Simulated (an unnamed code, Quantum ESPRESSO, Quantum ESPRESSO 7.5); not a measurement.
# 1T-GeI2, 1 layer: biaxial strain by an ASE script

Wanted: deformation of the bands of 1T-GeI2, 1 layer, driven from Python.

Program: Quantum ESPRESSO 7.5. Level of theory: plane-wave DFT, PBE, GBRV ultrasoft pseudopotentials (geometry by the unnamed code with PAW datasets; geometry under PBE). Results are calculated unless marked as measured.

This is a report of a sequence of runs, with most program output left out.

## Step 1: The starting structure

The cell holds 3 atoms: 2 I and 1 Ge. Its edges and angles: a = 4.330 Å, b = 4.330 Å, c = 16.789 Å, α = 90.0°, β = 90.0°, γ = 120.0°. It derives from GeI2. Vacuum lies along c.

This sheet is a model structure: its symmetry is held, and its stability is not tested here.

## Step 2: Relaxation with the unnamed code

The geometry comes first, from a plane-wave PAW code, so that the later runs on this slab share one structure.

input.yaml

```yaml
crystal:
  lattice:
    - [4.33, 0.0, 0.0]
    - [-2.165, 3.7498899984, 0.0]
    - [0.0, 0.0, 16.788854382]
  atoms:
    - { symbol: I, position: [0.6666666667, 0.3333333333, 0.446724942] }
    - { symbol: Ge, position: [0.0, 0.0, 0.5] }
    - { symbol: I, position: [0.3333333333, 0.6666666667, 0.553275058] }
kpoints:
  mp_grid: { grid: [6, 6, 1] }
hamiltonian:
  xc: pbe
scf:
  occupations: { method: fermi_dirac, width: 0.05 }
  convergence: { dr2_threshold: 1.0e-08 }
efield:
  axis: 3
  dipole_correction: true
  ramp_position: 0.97
  ramp_width: 0.04
relax:
  f_tol: 0.01
  cell: { fix: [c, alpha, beta] }
output:
  write_potential: true
  write_density: true
  volumetric_format: npy
```

The run is started by

```
> dft run input.yaml --threads 4 --pin off --max-ram 8192MiB --backend cpu --events-out ev --progress --plain --runs-dir out
```

It took 8.5 s on 4 threads of Arm Neoverse V2, shared host; peak memory 0.56 GiB; 31 s of CPU time.

Step by step:

```tsv
step	energy less that of the first step (eV)	largest force component (eV/Å)	pressure (GPa)	volume (Å³)
1	0.0000	5.0207	8.62	272.60
2	-2.0017	3.2370	4.80	281.06
3	-3.0789	1.9164	2.50	284.55
4	-3.6227	0.8878	0.96	284.91
5	-3.8127	0.1735	0.13	275.07
6	-3.8236	0.0079	-0.03	270.22
7*	-3.8235	0.0079	-0.04	270.22
```

Relaxation steps marked * repeat the geometry before them on a plane-wave basis chosen anew for their cell, so energy and pressure can jump there.

```tsv
cell as run	before	after	change
a (Å)	4.330	4.311	-0.4 %
b (Å)	4.330	4.311	-0.4 %
```

The atoms that moved most (Å, along periodic axes as changes of fractional coordinates times the final cell, across vacuum about the mean position):

```tsv
atom	dx	dy	dz	length
I1	0.000	0.000	-0.847	0.847
I3	0.000	0.000	0.847	0.847
```

Final coordinates:

```xyz
3
Lattice="4.3110 0.0000 0.0000 -2.1555 3.7335 0.0000 0.0000 0.0000 16.7889" Properties=species:S:1:pos:R:3
I     2.1555    1.2445    6.6532
Ge    0.0000    0.0000    8.3944
I     0.0000    2.4890   10.1357
```

This step gave:

```
free energy                                                      : -19321.8334 eV
Fermi energy                                                     : -0.3572 eV
gap by band count                                                : 2.124 eV
symmetry operations                                              : 6
dipole along the normal                                          : -1.94e-5 e·Å
vacuum level at the upper face over a Fermi level inside the gap : 4.898 eV
vacuum level at the lower face over a Fermi level inside the gap : 4.898 eV
```

## Step 3: The script

Under ESM bc1 levels count from the vacuum, or from the mean of the two vacuum levels where the sheet has a dipole, so band edges at unlike strains can be compared.

Level of this step: plane-wave DFT, PBE, GBRV ultrasoft pseudopotentials (Quantum ESPRESSO 7.5).

run.py

```python
import json
import numpy as np
from ase import Atoms
from ase.calculators.espresso import Espresso, EspressoProfile

profile = EspressoProfile(command='mpirun -n 4 pw.x -nk 4', pseudo_dir='../pseudo')
pseudopotentials = {'Ge': 'ge_pbe_v1.4.uspp.F.UPF', 'I': 'i_pbe_v1.uspp.F.UPF'}
system = {'ecutwfc': 40, 'ecutrho': 200, 'occupations': 'smearing', 'smearing': 'fd', 'degauss': 0.002}


def calculator(name, kpts, **extra):
    data = dict(control=dict(tprnfor=True, verbosity='high', disk_io='none'),
                system=system | extra,
                electrons=dict(conv_thr=1e-09, mixing_beta=0.4, mixing_mode='plain',
                               electron_maxstep=100))
    return Espresso(profile=profile, directory=name, pseudopotentials=pseudopotentials, kpts=kpts, input_data=data)


def centre(atoms):
    z = atoms.positions[:, 2]
    atoms.positions[:, 2] -= (z.max() + z.min()) / 2  # ESM wants the slab about z = 0
    return atoms

sheet = Atoms(
    ['I', 'Ge', 'I'],
    scaled_positions=[
        [0.6666666667, 0.3333333333, 0.3962846358],
        [0.0000000000, 0.0000000000, 0.5000001575],
        [0.3333333333, 0.6666666667, 0.6037152067]],
    cell=[
        [4.311026947265, 0.000000000000, 0.000000000000],
        [-2.155513473633, 3.733458852731, 0.000000000000],
        [0.000000000000, 0.000000000000, 16.788854382000]],
    pbc=True)

rows = []
for strain in [-0.03, -0.015, 0.0, 0.015, 0.03]:
    atoms = sheet.copy()
    atoms.set_cell(sheet.cell.array * [[1 + strain], [1 + strain], [1]], scale_atoms=True)
    atoms = centre(atoms)
    atoms.calc = calculator(f's{strain:+.3f}', (12, 12, 1), assume_isolated='esm', esm_bc='bc1', nbnd=18)
    energy = atoms.get_potential_energy()
    levels = np.array([atoms.calc.get_eigenvalues(kpt=i) for i in range(len(atoms.calc.get_ibz_k_points()))])
    top, bottom = levels[:, 13].max(), levels[:, 14].min()
    direct = (levels[:, 14] - levels[:, 13]).min()
    rows.append([strain, energy, top, bottom, direct])
    print(f'strain {strain:+.3f}: E = {energy:.5f} eV, valence top {top:.3f}, conduction bottom {bottom:.3f}, '
          f'gap {bottom - top:.3f}, least direct gap {direct:.3f} eV')

x, energy, top, bottom, direct = np.array(rows).T
area = np.linalg.norm(np.cross(*sheet.cell[:2]))
stiffness = np.polyfit(x, energy, 2)[0] / area * 16.0218  # C11 + C12, heights clamped
print(f'valence and conduction edges move by {np.polyfit(x, top, 1)[0]:.2f} and {np.polyfit(x, bottom, 1)[0]:.2f} eV per unit biaxial strain')
print(f'C11 + C12 with clamped heights: {stiffness:.1f} N/m')
json.dump(dict(rows=rows, stiffness=stiffness), open('result.json', 'w'))
```

The run is started by

```
> OMP_NUM_THREADS=1 python run.py
```

Numbers from this step:

| Property | Result |
| --- | --- |
| biaxial stiffness | 43.81 N/m |

The band edge from the vacuum level by biaxial strain:

```tsv
biaxial strain (%)	valence top (eV)	conduction bottom (eV)
-3.00	-5.72	-3.59
-1.50	-5.88	-3.75
0.00	-6.02	-3.90
1.50	-6.15	-4.04
3.00	-6.26	-4.17
```

The gap by biaxial strain:

```tsv
biaxial strain (%)	on the mesh (eV)	least direct (eV)
-3.00	2.13	2.54
-1.50	2.13	2.56
0.00	2.12	2.55
1.50	2.11	2.53
3.00	2.09	2.51
```

The energy over the lowest by biaxial strain:

```tsv
biaxial strain (%)	energy over the lowest (meV)
-3.00	36.9
-1.50	7.36
0.00	0
1.50	12.3
3.00	42.2
```

## Step 4: The script: PBE, SG15 norm-conserving

Level of this step: plane-wave DFT, PBE, SG15 norm-conserving pseudopotentials (Quantum ESPRESSO 7.5).

run.py is the input of step 3 with these lines changed:

```diff
@@ -6,4 +6,4 @@
 profile = EspressoProfile(command='mpirun -n 4 pw.x -nk 4', pseudo_dir='../pseudo')
-pseudopotentials = {'Ge': 'ge_pbe_v1.4.uspp.F.UPF', 'I': 'i_pbe_v1.uspp.F.UPF'}
-system = {'ecutwfc': 40, 'ecutrho': 200, 'occupations': 'smearing', 'smearing': 'fd', 'degauss': 0.002}
+pseudopotentials = {'Ge': 'Ge_ONCV_PBE-1.2.upf', 'I': 'I_ONCV_PBE-1.2.upf'}
+system = {'ecutwfc': 60, 'ecutrho': 240, 'occupations': 'smearing', 'smearing': 'fd', 'degauss': 0.002}
 
@@ -40,7 +40,7 @@
     atoms = centre(atoms)
-    atoms.calc = calculator(f's{strain:+.3f}', (12, 12, 1), assume_isolated='esm', esm_bc='bc1', nbnd=18)
+    atoms.calc = calculator(f's{strain:+.3f}', (12, 12, 1), assume_isolated='esm', esm_bc='bc1', nbnd=28)
     energy = atoms.get_potential_energy()
     levels = np.array([atoms.calc.get_eigenvalues(kpt=i) for i in range(len(atoms.calc.get_ibz_k_points()))])
-    top, bottom = levels[:, 13].max(), levels[:, 14].min()
-    direct = (levels[:, 14] - levels[:, 13]).min()
+    top, bottom = levels[:, 23].max(), levels[:, 24].min()
+    direct = (levels[:, 24] - levels[:, 23]).min()
     rows.append([strain, energy, top, bottom, direct])
```

The run is started by

```
> OMP_NUM_THREADS=1 python run.py
```

Numbers from this step:

| Property | Result |
| --- | --- |
| biaxial stiffness | 44.31 N/m |

The band edge from the vacuum level by biaxial strain:

```tsv
biaxial strain (%)	valence top (eV)	conduction bottom (eV)
-3.00	-5.74	-3.61
-1.50	-5.90	-3.77
0.00	-6.04	-3.92
1.50	-6.16	-4.06
3.00	-6.27	-4.19
```

Gap against biaxial strain:

```tsv
biaxial strain (%)	on the mesh (eV)	least direct (eV)
-3.00	2.13	2.54
-1.50	2.13	2.56
0.00	2.12	2.56
1.50	2.11	2.53
3.00	2.09	2.51
```

Table of energy over the lowest by biaxial strain:

```tsv
biaxial strain (%)	energy over the lowest (meV)
-3.00	40.5
-1.50	8.88
0.00	0
1.50	10.8
3.00	39.4
```

## Step 5: Worked from the printed numbers

Under equal strain ε in the plane, E = A (C11 + C12) ε². From the points at ±1.5 %: d²E/dε² = (7.36 + 12.29 − 2 × 0.00) meV / 0.015² = 87 eV, and 87/(2 × 16.095 Å²) × 16.02 = 43 N/m.

## Step 6: What came out

| Item | Value |
| --- | --- |
| C11 + C12, heights clamped, PBE, GBRV ultrasoft | 44 N/m |
| gap on the mesh at zero strain, PBE, GBRV ultrasoft | 2.12 eV |
| valence top below the vacuum at zero strain, PBE, GBRV ultrasoft | 6.02 eV |
| shift of the valence top per unit biaxial strain, PBE, GBRV ultrasoft | -9.0 eV |
| shift of the conduction bottom per unit biaxial strain, PBE, GBRV ultrasoft | -9.6 eV |
| C11 + C12, heights clamped, PBE, SG15 norm-conserving | 44 N/m |
| gap on the mesh at zero strain, PBE, SG15 norm-conserving | 2.12 eV |
| valence top below the vacuum at zero strain, PBE, SG15 norm-conserving | 6.04 eV |
| shift of the valence top per unit biaxial strain, PBE, SG15 norm-conserving | -8.9 eV |
| shift of the conduction bottom per unit biaxial strain, PBE, SG15 norm-conserving | -9.6 eV |

What this shows: The sheet's biaxial stiffness comes to 44 N/m and its gap at zero strain to 2.12 eV (PBE, GBRV ultrasoft). From −3 % to +3 % the gap on the mesh goes from 2.13 to 2.09 eV; it is indirect at every strain. Heights are clamped under strain, which makes a sheet with several atomic planes too stiff. Semilocal gaps are too small. Spin-orbit coupling is left out; depending on the atoms that carry the levels of interest, it can split and shift them by tens to hundreds of meV.

[Logs are printed without paths, hosts, clocks, repeated set-up lines and the standing remarks that a program may print on its own settings, such as how far it seeks lower states.]

[Hosts, paths, dates, database ids (printed as entryN), source tags and the programs' standing remarks are cut or masked in the printed files.]

[Maps of the electrostatic potential energy from the unnamed code leave out the sawtooth potential of an applied field or a dipole correction, so their vacuum need not be flat; planar profiles and work functions include it.]
